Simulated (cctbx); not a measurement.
# Accept or mend?

Cell a = 9.6120 Å, b = 9.6120 Å, c = 9.6120 Å, α = 90.00°, β = 90.00°, γ = 90.00°; space group F-43m (no. 216). The compound is PrInAgAsS6.

The data are simulated with cctbx, not measured: Mo Kα, λ = 0.71073 Å, to d = 0.77 Å, 70 % of the full sphere, strongest reflection 70000 counts, noise from counting, a 6 % proportional error and a noise floor of 4 counts (s.d.); no absorption, and some extinction, which the refinements don't model.

An anisotropic refinement with weights 1/σ² prints:

```text
Rint 0.048, 136 unique reflections to 0.77 A
cycle     R1     wR2    GooF  max shift (A)
   1  0.0852  0.3108  11.789   0.02712
   3  0.0534  0.2827  10.721   0.00000
final R1 0.0534 wR2 0.2827 GooF 10.721  parameters 8  data/parameter 17.0
atom        x        y        z      Ueq    occ   su(xyz)  su(Uiso or U11)
Pr1    0.75000  0.75000  0.25000   0.0080  1.000  0.00000  0.0015
In1    0.00000  0.00000  0.00000   0.0129  1.000  0.00000  0.0018
Ag1    0.75000  0.75000  0.75000   0.0068  1.000  0.00000  0.0016
As1    0.50000  0.00000  0.00000   0.0044  1.000  0.00000  0.0018
S1     0.50000  0.00000  0.24070   0.0141  1.000  0.00078  0.0025
Flack x: 0.90(4)
Hooft y: 1.072(10)  Bijvoet pairs: 58
difference map: max 6.96 min -1.55 rms 0.31
Q1    0.2500  0.2500  0.2500    4    8.13  0.00 A from Pr1
Q2    0.0000  0.0000  0.0000    4    5.64  0.00 A from In1
Q3    0.0000  0.0000  0.5000    4    1.38  0.00 A from As1
Q4    0.0000  0.0000  0.7190   24    0.86  0.21 A from S1
Q5    0.2164  0.2164  0.7836   16    0.67  0.56 A from Ag1
Q6    0.0306  0.0306  0.8259   48    0.45  0.92 A from S1
```

Q: Accept it or mend it, and why?

Mend it. The fault: the structure inverted. Against the right model at the same level, R1 goes from 0.0148 to 0.0534 and GooF from 1.01 to 10.72, U of As1 shrinks from 0.0102 to 0.0044 Å² and the top difference peak, 8.1 e/Å³, lies on Pr1. Only the Bijvoet differences see the inversion, so R1 moves little while x goes to 1 − x. Flack x = 0.90 with s.u. 0.04: x is within 3 s.u. of 1: the model is inverted.

The compound is PrInAgAsS6. The right model at the same level gives:

```text
Rint 0.048, 136 unique reflections to 0.77 A
cycle     R1     wR2    GooF  max shift (A)
   1  0.0149  0.0268   1.016   0.00038
   2  0.0148  0.0266   1.011   0.00000
final R1 0.0148 wR2 0.0266 GooF 1.011  parameters 8  data/parameter 17.0
atom        x        y        z      Ueq    occ   su(xyz)  su(Uiso or U11)
Pr1    0.25000  0.25000  0.75000   0.0082  1.000  0.00000  0.0001
In1    0.00000  0.00000  0.00000   0.0099  1.000  0.00000  0.0002
Ag1    0.25000  0.25000  0.25000   0.0090  1.000  0.00000  0.0002
As1    0.50000  0.00000  0.00000   0.0102  1.000  0.00000  0.0002
S1     0.50000  0.00000  0.75664   0.0169  1.000  0.00011  0.0002
Flack x: -0.007(9)
Hooft y: -0.012(8)  Bijvoet pairs: 58
difference map: max 0.23 min -1.13 rms 0.19
Q1    0.0435  0.0435  0.6676   48    0.23  0.94 A from S1
Q2    0.0879  0.0879  0.5879   16    0.21  1.46 A from As1
Q3    0.0407  0.0407  0.3340   48    0.20  0.93 A from S1
Q4    0.0553  0.1424  0.3576   48    0.20  1.76 A from S1
Q5    0.0707  0.1720  0.2481   96    0.20  1.79 A from S1
Q6    0.0525  0.1344  0.1344   48    0.20  1.82 A from S1
```

Isotropic U is held between 0.0001 and 1 Å² by the program, and listed peak heights are interpolated, so they can pass the grid's maximum.

This is a model crystal, built by substitution and not relaxed, with assumed displacement parameters.

Run times and hardware (cctbx, PrInAgAsS6), all on 1 thread of Arm Neoverse V2, shared host:

| run | wall time |
| --- | --- |
| refinement | 0.53 s |
| refinement (altered settings) | 0.65 s |

[Middle refinement cycles are left out of these outputs.]

[Logs are printed without paths, hosts, clocks, repeated set-up lines and the standing remarks that a program may print on its own settings, such as how far it seeks lower states.]
